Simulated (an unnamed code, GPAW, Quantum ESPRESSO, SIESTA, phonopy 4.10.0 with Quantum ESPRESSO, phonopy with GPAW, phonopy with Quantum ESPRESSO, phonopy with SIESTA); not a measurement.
## Na3Be (Pm-3m): frozen phonons in the unit cell

Is this structure of Na3Be (Pm-3m) stable at the zone centre, and do the programs agree?

Calculated with Quantum ESPRESSO 7.5; DFT LDA, scalar-relativistic, plane waves, JTH PAW pseudopotentials (first level).

The structure was built from a prototype and need not be the compound's stable phase.

### Step 1. The starting structure

Symmetry: Pm-3m, No. 221, cubic system. The conventional cell has a = 4.852 Å, b = 4.852 Å, c = 4.852 Å, α = 90.00°, β = 90.00°, γ = 90.00°. Be has 12 Na at 3.43 Å nearest. Nearest to Na lie 4 Be at 3.43 Å and 8 Na at 3.43 Å. Farther neighbours are not listed.

### Step 2. A probe with smearing

A cheap run with smearing and empty bands tells whether the crystal has a gap, which sets the smearing width and the k meshes later on.

This step: DFT LDA, scalar-relativistic, plane waves, PAW; PAW set soft_1 (unnamed code).

Input file input.yaml:

```yaml
crystal:
  lattice:
    - [4.85220787, 0.0, 0.0]
    - [0.0, 4.85220787, 0.0]
    - [0.0, 0.0, 4.85220787]
  atoms:
    - { symbol: Be, position: [0.0, 0.0, 0.0] }
    - { symbol: Na, position: [0.0, 0.5, 0.5] }
    - { symbol: Na, position: [0.5, 0.0, 0.5] }
    - { symbol: Na, position: [0.5, 0.5, 0.0] }
kpoints:
  mp_grid: { grid: [4, 4, 4] }
hamiltonian:
  xc: lda
  pseudopotentials: { kind: paw, paw: { folder: soft_1 }, xc_functional: pbe }
scf:
  occupations: { method: gaussian, width: 0.1 }
output:
  forces: true
  stress: true
  eigenvalues: true
```

Command:

```bash
$ dft run input.yaml --threads 4 --pin off --max-ram 9216MiB --backend cpu --events-out ev --progress --plain --runs-dir out
```

Numbers of over 12 decimals in the logs are rounded to 6 here.

Log:

```text
Engine: dft, x86_64-unknown-linux-gnu
Pseudopotentials: kind: paw
Pseudopotential: Be, paw, valence charge 2, recommended cutoff 420 eV (normal), soft_1/Be.paw
Pseudopotential: Na, paw, valence charge 9, recommended cutoff 420 eV (normal), soft_1/Na.paw
Functional definition: SPW92
  exchange = slater_x
  correlation = pw_c
Crystal: 4 atoms, lattice volume = 114.240 Å³
Basis set: ecut = 420 eV, 2205 PW (Γ)
Bands: 19, of which v1, the nominal top of the filled ones, is band 15 counted from 1 (14 counted from 0)
Symmetry: 48 space group operations
Space group: Pm-3m (ITA 221), of the structure as read, at distance tolerance 4.9e-5 Å
k-points: 10 of 64
Non-local potential: Be, projectors of the file, l = 0: 2, l = 1: 2, l = 2: 1
Non-local potential: Na, projectors of the file, l = 0: 3, l = 1: 2, l = 2: 1
PAW form: soft (Blöchl's): semilocal exchange-correlation on the pseudo side does not see the compensation charge
[...]
E_smearing   = -0.018528  (= −TS)
  E_closure    = 0.000000  (closes the sum)
  Σ components = -4485.723649   (vs F -4485.723649, Δ=0.00e0)
--- Forces (eV/Å), atoms counted from 1 ---
  atom   1  Be     0.00000000     0.00000000     0.00000000
  atom   2  Na     0.00000000     0.00000000     0.00000000
  atom   3  Na     0.00000000    -0.00000000     0.00000000
  atom   4  Na     0.00000000    -0.00000000     0.00000000
  max |Σ_I F_I| component: 1.07e-28 eV/Å
--- Stress (GPa, compression-positive) ---
       -2.010421       0.000000       0.000000
        0.000000      -2.010421       0.000000
        0.000000       0.000000      -2.010421
  P = ⅓ Tr σ = -2.0104 GPa (-20.104 kbar)
--- Band table (eV; the first three rows and the last of 10) ---
  k-point 0: bands = [... 11 lower, -22.7204, -2.4009, 2.9097, 2.9941, 2.9941, 2.9941, 5.2042, 5.2042]
  k-point 1: bands = [... 11 lower, -22.7221, -2.0437, 1.0382, 3.2261, 3.2261, 3.7726, 5.5331, 6.3315]
  k-point 2: bands = [... 11 lower, -22.7230, -1.3285, -0.3274, 3.5564, 3.5564, 4.4916, 5.2575, 5.8128]
  k-point 9: bands = [... 11 lower, -22.7074, 0.1761, 1.7772, 1.7772, 1.7772, 2.7566, 3.5704, 3.5704]
[key lines of the parts left out:]
SCF converged after 7 iterations
Free energy (F): -4485.723649 eV
Fermi energy:    1.898612 eV
```

Run time: 0.57 s. Hardware: 4 threads of Intel Xeon at 2.70GHz, shared host; peak memory 0.34 GiB.

Worked out from the results:

```
pressure          : -2.010 GPa
volume per atom   : 28.56 Å³
gap on the k-mesh : 0 eV
```

No gap opens on this mesh, so smearing is kept; the start stands at -2.0 GPa.

### Step 3. The level's own cell, Quantum ESPRESSO LDA

A level has its own equilibrium cell, which is sought here; levels that aren't relaxed below take the first one's cell. Plane waves with JTH PAW potentials: the basis doesn't move with the atoms and converges with the cutoff.

This step: DFT LDA, scalar-relativistic, plane waves, JTH PAW pseudopotentials (Quantum ESPRESSO 7.5).

Input file relax.py:

```python
import os
import numpy as np
from ase.io import read, write
from ase.calculators.espresso import Espresso, EspressoProfile
from ase.constraints import FixSymmetry
from ase.optimize import BFGS
from ase.filters import FrechetCellFilter

def calculator(label):
    return Espresso(profile=EspressoProfile(command='mpirun -n 4 pw.x -nk 4', pseudo_dir=os.path.abspath('pseudo')), directory=label,
                    pseudopotentials={'Be': 'Be.upf', 'Na': 'Na.upf'}, kpts=(10, 10, 10),
                    input_data=dict(ecutwfc=68.0, ecutrho=340.0, occupations='smearing', smearing='fd', degauss=0.00735, conv_thr=1e-10,
                                    mixing_beta=0.7, electron_maxstep=200, tprnfor=True, tstress=True, disk_io='none'))

atoms = read('POSCAR')
atoms.set_constraint(FixSymmetry(atoms, symprec=1e-3))
atoms.calc = calculator('relax')
opt = BFGS(FrechetCellFilter(atoms), trajectory='relax.traj')
if not opt.run(fmax=0.002, steps=80):
    raise RuntimeError('relaxation not converged')
print('cell', atoms.cell.cellpar().round(4), 'volume per atom', round(atoms.get_volume() / len(atoms), 4))
```

Input file POSCAR:

```
Be Na
 1.0000000000000000
     4.8522078700000000    0.0000000000000000    0.0000000000000000
     0.0000000000000000    4.8522078700000000    0.0000000000000000
     0.0000000000000000    0.0000000000000000    4.8522078700000000
 Be  Na 
   1   3
Direct
  0.0000000000000000  0.0000000000000000  0.0000000000000000
  0.0000000000000000  0.4999999999999999  0.4999999999999999
  0.4999999999999999  0.0000000000000000  0.4999999999999999
  0.4999999999999999  0.4999999999999999  0.0000000000000000
```

Command:

```bash
$ python relax.py
```

Log:

```text
[clock times left out]
Step          Energy          fmax
BFGS:    0    -4793.733229        0.373383
BFGS:    1    -4793.738966        0.366538
BFGS:    2    -4793.865173        0.063123
BFGS:    3    -4793.866826        0.012485
BFGS:    4    -4793.867228        0.000285
cell [ 4.5696  4.5696  4.5696 90.     90.     90.    ] volume per atom 23.854
```

The steps of the relaxation:

```tsv
step	energy less that of the first step (eV)	volume (Å³)
1	0.0000	114.24
2	-0.0057	113.78
3	-0.1319	97.93
4	-0.1336	94.93
5	-0.1340	95.42
```

```tsv
conventional cell, symmetrised	before	after	change
a (Å)	4.852	4.570	-5.8 %
b (Å)	4.852	4.570	-5.8 %
c (Å)	4.852	4.570	-5.8 %
volume (Å³/atom)	28.56	23.85	-16.5 %
```

The relaxed structure:

```
CELL_PARAMETERS angstrom
4.56956 0.00000 0.00000
0.00000 4.56956 0.00000
0.00000 0.00000 4.56956
ATOMIC_POSITIONS crystal
Be 0.00000 0.00000 0.00000
Na 0.00000 0.50000 0.50000
Na 0.50000 0.00000 0.50000
Na 0.50000 0.50000 0.00000
```

Numbers from this step:

```
volume per atom : 23.85 Å³
```

The cutoff is raised for this step, since the stress converges more slowly than the forces and a low one would shrink the cell.

### Step 4. Displaced cells, Quantum ESPRESSO LDA (own cell)

At the zone centre all cells move alike, so single atoms of the unit cell are moved, by 0.03 Å along the few directions that symmetry leaves unlike.

Input file forces.py:

```python
import os
import numpy as np
from ase.io import read, write
from ase.calculators.espresso import Espresso, EspressoProfile
from glob import glob

def calculator(label):
    return Espresso(profile=EspressoProfile(command='mpirun -n 4 pw.x -nk 4', pseudo_dir=os.path.abspath('pseudo')), directory=label,
                    pseudopotentials={'Be': 'Be.upf', 'Na': 'Na.upf'}, kpts=(10, 10, 10),
                    input_data=dict(ecutwfc=50.0, ecutrho=250.0, occupations='smearing', smearing='fd', degauss=0.00735, conv_thr=1e-10,
                                    mixing_beta=0.7, electron_maxstep=200, tprnfor=True, tstress=False, disk_io='none'))

forces = []
for name in sorted(glob('POSCAR-*')):
    atoms = read(name, format='vasp')
    atoms.calc = calculator(name.replace('POSCAR', 'disp'))
    forces.append(atoms.get_forces())
    print(name, 'energy', round(atoms.get_potential_energy(), 6), 'eV  largest force', round(float(abs(forces[-1]).max()), 5), 'eV/A', flush=True)
np.save('forces.npy', np.array(forces))
```

Input file POSCAR:

```
Be Na
 1.0000000000000000
     4.5695550999999979    0.0000000000000000    0.0000000000000000
     0.0000000000000000    4.5695550999999979    0.0000000000000000
     0.0000000000000000    0.0000000000000000    4.5695550999999979
 Be  Na 
   1   3
Direct
  0.0000000000000000  0.0000000000000000  0.0000000000000000
  0.0000000000000000  0.5000000000000000  0.5000000000000000
  0.5000000000000000  0.0000000000000000  0.5000000000000000
  0.5000000000000000  0.5000000000000000  0.0000000000000000
```

Input file displace.py:

```python
import phonopy
from phonopy.interface.calculator import read_crystal_structure, write_supercells_with_displacements

cell, info = read_crystal_structure('POSCAR', interface_mode='vasp')
ph = phonopy.Phonopy(cell, supercell_matrix=[1, 1, 1], primitive_matrix='P')
ph.generate_displacements(distance=0.03)
write_supercells_with_displacements('vasp', ph.supercell, ph.supercells_with_displacements)
ph.save('phonopy_disp.yaml')
print(len(ph.supercells_with_displacements), 'displaced supercells of', len(ph.supercell), 'atoms')
```

Command:

```bash
$ python displace.py
$ python forces.py
```

Log:

```text
POSCAR-001 energy -4793.703289 eV  largest force 0.02852 eV/A
POSCAR-002 energy -4793.70298 eV  largest force 0.04548 eV/A
```

The largest force components lie between 0.029 and 0.045 eV/Å. The forces are taken at 50 Ry, well under the cutoff of the relaxation, so they carry a larger basis error.

### Step 5. From forces to phonons, Quantum ESPRESSO LDA (own cell)

Forces over shifts give the constants, symmetry fills in the rest, and the drift of the forces is removed so that the acoustic modes vanish at Γ.

Input file phonons.py:

```python
import numpy as np
import phonopy

ph = phonopy.load('phonopy_disp.yaml', produce_fc=False, is_nac=False)
f = np.load('forces.npy')
ph.forces = f - f.mean(axis=1, keepdims=True)
ph.produce_force_constants()
ph.symmetrize_force_constants()
ph.run_qpoints([[0, 0, 0]])
print('THz', np.round(ph.qpoints.frequencies[0], 3))
ph.set_irreps([0, 0, 0], degeneracy_tolerance=0.05)
ph.show_irreps()
```

Command:

```bash
$ python phonons.py
```

Log:

```text
THz [0.    0.    0.    3.147 3.147 3.147 5.329 5.329 5.329 5.845 5.845 5.845]

-------------------------------
  Irreducible representations
-------------------------------
q-point: [0. 0. 0.]
Point group: m-3m
Point group at q-point: m-3m

Original rotation matrices:

     1         2         3         4         5         6
 --------  --------  --------  --------  --------  --------
  1  0  0  -1  0  0   0 -1  0   0  1  0  -1  0  0   1  0  0
  0  1  0   0 -1  0   1  0  0  -1  0  0   0 -1  0   0  1  0
  0  0  1   0  0 -1   0  0  1   0  0 -1   0  0  1   0  0 -1

     7         8         9        10        11        12
 --------  --------  --------  --------  --------  --------
  0  1  0   0 -1  0   1  0  0  -1  0  0   0 -1  0   0  1  0
 -1  0  0   1  0  0   0 -1  0   0  1  0  -1  0  0   1  0  0
  0  0  1   0  0 -1   0  0 -1   0  0  1   0  0 -1   0  0  1

    13        14        15        16        17        18
 --------  --------  --------  --------  --------  --------
 -1  0  0   1  0  0   0  1  0   0 -1  0   0  0  1   0  0 -1
  0  1  0   0 -1  0   1  0  0  -1  0  0   1  0  0  -1  0  0
  0  0 -1   0  0  1   0  0 -1   0  0  1   0  1  0   0 -1  0

    19        20        21        22        23        24
 --------  --------  --------  --------  --------  --------
  0  0  1   0  0 -1   0  0  1   0  0 -1   0  0  1   0  0 -1
  0 -1  0   0  1  0  -1  0  0   1  0  0   0  1  0   0 -1  0
  1  0  0  -1  0  0   0 -1  0   0  1  0  -1  0  0   1  0  0

    25        26        27        28        29        30
 --------  --------  --------  --------  --------  --------
  0  0 -1   0  0  1   0  0 -1   0  0  1   0  0 -1   0  0  1
  1  0  0  -1  0  0   0 -1  0   0  1  0  -1  0  0   1  0  0
  0 -1  0   0  1  0  -1  0  0   1  0  0   0  1  0   0 -1  0

    31        32        33        34        35        36
 --------  --------  --------  --------  --------  --------
  0  0 -1   0  0  1   0  1  0   0 -1  0   1  0  0  -1  0  0
[...]
37        38        39        40        41        42
 --------  --------  --------  --------  --------  --------
[...]
43        44        45        46        47        48
 --------  --------  --------  --------  --------  --------
[...]
Transformation matrix:

 1.000  0.000  0.000
 0.000  1.000  0.000
 0.000  0.000  1.000

Rotation matrices after transformation matrix:

     E         i        C4        S4       C4^2       sgh
 --------  --------  --------  --------  --------  --------
[...]
C4        S4       C4^2       sgh       C2        sgd
 --------  --------  --------  --------  --------  --------
[...]
C4^2       sgh       C2        sgd       C3        S6
 --------  --------  --------  --------  --------  --------
[...]
C2        sgd       C3        S6        C4        S4
 --------  --------  --------  --------  --------  --------
[...]
C3        S6        C2        sgd       C3        S6
 --------  --------  --------  --------  --------  --------
[...]
C4        S4        C3        S6        C4        S4
 --------  --------  --------  --------  --------  --------
[...]
0  1  0   0 -1  0   0  0  1   0  0 -1   0  0  1   0  0 -1
  1  0  0  -1  0  0   1  0  0  -1  0  0   0 -1  0   0  1  0

    C3        S6        C2        sgd       C3        S6
 --------  --------  --------  --------  --------  --------
  0 -1  0   0  1  0  -1  0  0   1  0  0   0 -1  0   0  1  0
  0  0  1   0  0 -1   0  0  1   0  0 -1   0  0 -1   0  0  1
 -1  0  0   1  0  0   0  1  0   0 -1  0   1  0  0  -1  0  0

    C2        sgd       C3        S6        C4        S4
 --------  --------  --------  --------  --------  --------
 -1  0  0   1  0  0   0  1  0   0 -1  0   1  0  0  -1  0  0
  0  0 -1   0  0  1   0  0 -1   0  0  1   0  0 -1   0  0  1
  0 -1  0   0  1  0  -1  0  0   1  0  0   0  1  0   0 -1  0

Character table:

  1 (  -0.000): T1u
    ( 3,   0.0) ( 3, 180.0) ( 1,   0.0) ( 1, 180.0) ( 1, 180.0) ( 1,   0.0)
    ( 1,   0.0) ( 1, 180.0) ( 1, 180.0) ( 1,   0.0) ( 1, 180.0) ( 1,   0.0)
    ( 1, 180.0) ( 1,   0.0) ( 1, 180.0) ( 1,   0.0) ( 0,   0.0) ( 0,   0.0)
    ( 1, 180.0) ( 1,   0.0) ( 0,   0.0) ( 0,   0.0) ( 1,   0.0) ( 1, 180.0)
    ( 0,   0.0) ( 0,   0.0) ( 1, 180.0) ( 1,   0.0) ( 0,   0.0) ( 0,   0.0)
    ( 1,   0.0) ( 1, 180.0) ( 0,   0.0) ( 0,   0.0) ( 1,   0.0) ( 1, 180.0)
    ( 0,   0.0) ( 0,   0.0) ( 1, 180.0) ( 1,   0.0) ( 0,   0.0) ( 0,   0.0)
    ( 1, 180.0) ( 1,   0.0) ( 0,   0.0) ( 0,   0.0) ( 1,   0.0) ( 1, 180.0)

  4 (   3.147): T2u
    ( 3,   0.0) ( 3, 180.0) ( 1, 180.0) ( 1,   0.0) ( 1, 180.0) ( 1,   0.0)
    ( 1, 180.0) ( 1,   0.0) ( 1, 180.0) ( 1,   0.0) ( 1,   0.0) ( 1, 180.0)
    ( 1, 180.0) ( 1,   0.0) ( 1,   0.0) ( 1, 180.0) ( 0,   0.0) ( 0,   0.0)
    ( 1,   0.0) ( 1, 180.0) ( 0,   0.0) ( 0,   0.0) ( 1, 180.0) ( 1,   0.0)
    ( 0,   0.0) ( 0,   0.0) ( 1,   0.0) ( 1, 180.0) ( 0,   0.0) ( 0,   0.0)
    ( 1, 180.0) ( 1,   0.0) ( 0,   0.0) ( 0,   0.0) ( 1, 180.0) ( 1,   0.0)
    ( 0,   0.0) ( 0,   0.0) ( 1,   0.0) ( 1, 180.0) ( 0,   0.0) ( 0,   0.0)
    ( 1,   0.0) ( 1, 180.0) ( 0,   0.0) ( 0,   0.0) ( 1, 180.0) ( 1,   0.0)

  7 (   5.329): T1u
[...]
10 (   5.845): T1u
    ( 3,   0.0) ( 3, 180.0) ( 1,   0.0) ( 1, 180.0) ( 1, 180.0) ( 1,   0.0)
    ( 1,   0.0) ( 1, 180.0) ( 1, 180.0) ( 1,   0.0) ( 1, 180.0) ( 1,   0.0)
    ( 1, 180.0) ( 1,   0.0) ( 1, 180.0) ( 1,   0.0) ( 0,   0.0) ( 0,   0.0)
    ( 1, 180.0) ( 1,   0.0) ( 0,   0.0) ( 0,   0.0) ( 1,   0.0) ( 1, 180.0)
    ( 0,   0.0) ( 0,   0.0) ( 1, 180.0) ( 1,   0.0) ( 0,   0.0) ( 0,   0.0)
    ( 1,   0.0) ( 1, 180.0) ( 0,   0.0) ( 0,   0.0) ( 1,   0.0) ( 1, 180.0)
    ( 0,   0.0) ( 0,   0.0) ( 1, 180.0) ( 1,   0.0) ( 0,   0.0) ( 0,   0.0)
    ( 1, 180.0) ( 1,   0.0) ( 0,   0.0) ( 0,   0.0) ( 1,   0.0) ( 1, 180.0)
```

Numbers from this step:

- highest optical zone-centre mode (no LO-TO term): 195.0 cm⁻¹
- lowest optical zone-centre mode: 105.0 cm⁻¹

No LO-TO term; unit eigenvectors of the mass-weighted matrix. Modes at Γ, with each element's share of the kinetic energy:

```tsv
mode	frequency (cm⁻¹)	symmetry	Be %	Na %
1	0.0	T1u	12	88
2	0.0	T1u	12	88
3	0.0	T1u	12	88
4	105.0	T2u	0	100
5	105.0	T2u	0	100
6	105.0	T2u	0	100
7	177.8	T1u	77	23
8	177.8	T1u	77	23
9	177.8	T1u	77	23
10	195.0	T1u	12	88
11	195.0	T1u	12	88
12	195.0	T1u	12	88
```

Displacements in mode 5 (105.0 cm⁻¹), the largest set to 1:
```
Be1  0.00  0.00  0.00
Na2  0.00  0.18 -0.05
Na3  1.00  0.00  0.05
Na4 -1.00 -0.18  0.00
```

Displacements in mode 11 (195.0 cm⁻¹), the largest set to 1:
```
Be1  0.79  0.00  0.00
Na2  1.00  0.00  0.00
Na3 -0.65  0.00  0.00
Na4 -0.65  0.00  0.00
```

The lowest optical mode at Γ lies at 105 cm⁻¹.

### Step 6. The level's own cell, GPAW LDA

A level has its own equilibrium cell, which is sought here; levels that aren't relaxed below take the first one's cell. Plane waves don't move with the atoms and converge with the cutoff; the PAW setups add fixed atomic parts.

This step: DFT LDA, scalar-relativistic, plane waves, GPAW PAW setups (GPAW 26.7.0).

Input file relax.py:

```python
import os
import numpy as np
from ase.io import read, write
from gpaw import GPAW, PW, FermiDirac
from ase.constraints import FixSymmetry
from ase.optimize import BFGS
from ase.filters import FrechetCellFilter

def calculator(label):
    return GPAW(mode=PW(850), xc='LDA', kpts={'size': (10, 10, 10), 'gamma': True}, occupations=FermiDirac(0.1),
                convergence={'forces': 1e-4, 'density': 1e-7}, maxiter=200, txt=label + '.txt')

atoms = read('POSCAR')
atoms.set_constraint(FixSymmetry(atoms, symprec=1e-3))
atoms.calc = calculator('relax')
opt = BFGS(FrechetCellFilter(atoms), trajectory='relax.traj')
if not opt.run(fmax=0.002, steps=80):
    raise RuntimeError('relaxation not converged')
print('cell', atoms.cell.cellpar().round(4), 'volume per atom', round(atoms.get_volume() / len(atoms), 4))
```

POSCAR is that of step 4.

Command:

```bash
$ mpirun -n 4 gpaw python relax.py
```

Log:

```text
[clock times left out]
Step          Energy          fmax
BFGS:    0       -6.542969        0.008665
BFGS:    1       -6.542972        0.008434
BFGS:    2       -6.543031        0.000088
cell [ 4.5749  4.5749  4.5749 90.     90.     90.    ] volume per atom 23.9373
cell [ 4.5749  4.5749  4.5749 90.     90.     90.    ] volume per atom 23.9373
cell [ 4.5749  4.5749  4.5749 90.     90.     90.    ] volume per atom 23.9373
cell [ 4.5749  4.5749  4.5749 90.     90.     90.    ] volume per atom 23.9373
```

The steps of the relaxation:

```tsv
step	energy less that of the first step (eV)	volume (Å³)
1	0.0000	95.42
2	0.0000	95.43
3	-0.0001	95.75
```

```tsv
conventional cell, symmetrised	before	after	change
a (Å)	4.570	4.575	+0.1 %
b (Å)	4.570	4.575	+0.1 %
c (Å)	4.570	4.575	+0.1 %
volume (Å³/atom)	23.85	23.94	+0.3 %
```

The relaxed structure:

```xyz
4
Lattice="4.5749 0.0000 0.0000 0.0000 4.5749 0.0000 0.0000 0.0000 4.5749" Properties=species:S:1:pos:R:3 pbc="T T T"
Be    0.0000    0.0000    0.0000
Na    0.0000    2.2874    2.2874
Na    2.2874    0.0000    2.2874
Na    2.2874    2.2874    0.0000
```

Worked out from the results:

| Item | Value |
| --- | --- |
| volume per atom | 23.94 Å³ |

Its volume is 0.3 % above that of the first level. The cutoff is raised for this step, since the stress converges more slowly than the forces and a low one would shrink the cell.

### Step 7. Displaced cells, GPAW LDA (own cell)

Input file forces.py:

```python
import os
import numpy as np
from ase.io import read, write
from gpaw import GPAW, PW, FermiDirac
from glob import glob
from ase.parallel import parprint, world

def calculator(label):
    return GPAW(mode=PW(650), xc='LDA', kpts={'size': (10, 10, 10), 'gamma': True}, occupations=FermiDirac(0.1),
                convergence={'forces': 1e-4, 'density': 1e-7}, maxiter=200, txt=label + '.txt')

forces = []
for name in sorted(glob('POSCAR-*')):
    atoms = read(name, format='vasp')
    atoms.calc = calculator(name.replace('POSCAR', 'disp'))
    forces.append(atoms.get_forces())
    parprint(name, 'energy', round(atoms.get_potential_energy(), 6), 'eV  largest force', round(float(abs(forces[-1]).max()), 5), 'eV/A', flush=True)
if world.rank == 0:
    np.save('forces.npy', np.array(forces))
```

Input file POSCAR:

```
Be Na
 1.0000000000000000
     4.5748688999999976    0.0000000000000000    0.0000000000000000
     0.0000000000000000    4.5748688999999976    0.0000000000000000
     0.0000000000000000    0.0000000000000000    4.5748688999999976
 Be  Na 
   1   3
Direct
  0.0000000000000000  0.0000000000000000  0.0000000000000000
  0.0000000000000000  0.5000000000000000  0.5000000000000000
  0.5000000000000000  0.0000000000000000  0.5000000000000000
  0.5000000000000000  0.5000000000000000  0.0000000000000000
```

displace.py is that of step 4.

Command:

```bash
$ python displace.py
$ mpirun -n 4 gpaw python forces.py
```

Log:

```text
POSCAR-001 energy -6.514414 eV  largest force 0.028 eV/A
POSCAR-002 energy -6.514103 eV  largest force 0.04516 eV/A
```

Numbers from this step:

```yaml
net_force_left_over_by_displaced_cell: 0, 0 eV/Å
```

The largest force components lie between 0.028 and 0.045 eV/Å. The forces are taken at 650 eV, well under the cutoff of the relaxation, so they carry a larger basis error.

(Part 1 of 2 ends here.)

[Host names and launcher messages were left out of these logs when they were recorded.]

[Logs are printed without paths, hosts, clocks, repeated set-up lines and the standing remarks that a program may print on its own settings, such as how far it seeks lower states.]

[Hosts, paths, dates, database ids (printed as entryN), source tags and the programs' standing remarks are cut or masked in the printed files.]
